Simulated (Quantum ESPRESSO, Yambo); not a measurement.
AlP (honeycomb monolayer), treated twice.

The cell holds 2 atoms: 1 Al and 1 P. Its edges and angles: a = 3.940 Å, b = 3.940 Å, c = 14.000 Å, α = 90.0°, β = 90.0°, γ = 120.0°. Vacuum lies along c.

```xyz
2
Lattice="3.9397 0.0000 0.0000 -1.9699 3.4119 0.0000 0.0000 0.0000 14.0000" Properties=species:S:1:pos:R:3
Al    0.0000    2.2746    6.9766
P     1.9699    1.1373    7.0234
```

The structure was relaxed with PBE. The runs that relaxed it are not among those shown.

The first (Yambo, G0W0 on PBE, norm-conserving files, 6×6×1 mesh, 233 bands, screening to 176.9 eV, Godby-Needs plasmon pole) moved the gap on the mesh from 2.30 eV to 4.09 eV.

Q: What gap does the second give (Yambo, one-shot Hartree-Fock on PBE, norm-conserving files, 6×6×1 mesh, 233 bands, static)?

8.37 eV, that is +4.28 eV from the first. Without screening, exchange opens the gap far too much.

Wall times in the study that this comes from, which may hold more runs than are used here (AlP, 2 atoms, cutoff 36 Ry), all on 4 MPI ranks of Arm Neoverse V1, shared host:

| program | run | level | k-mesh | bands | screening cutoff | frequencies | wall time |
| --- | --- | --- | --- | --- | --- | --- | --- |
| Quantum ESPRESSO's pw.x | SCF | PBE | 9×9×1 | – | – | – | 3.6 s |
| Quantum ESPRESSO's pw.x | states at fixed density | PBE | 6×6×1 | 496 | – | – | 88 s |

Each time is that of one step. Some steps read the files of earlier runs, which need not all be listed here.

[Paths, hosts, dates, memory and timing lines, banners, echoed tables and standing remarks are left out of the program output.]

[Logs are printed without paths, hosts, clocks, repeated set-up lines and the standing remarks that a program may print on its own settings, such as how far it seeks lower states.]

[Runs of the session that timed out or met a known fault of the program may be left out.]

[Hosts, paths, dates, database ids (printed as entryN), source tags and the programs' standing remarks are cut or masked in the printed files.]

[This study's Quantum ESPRESSO runs used version 7.5.]
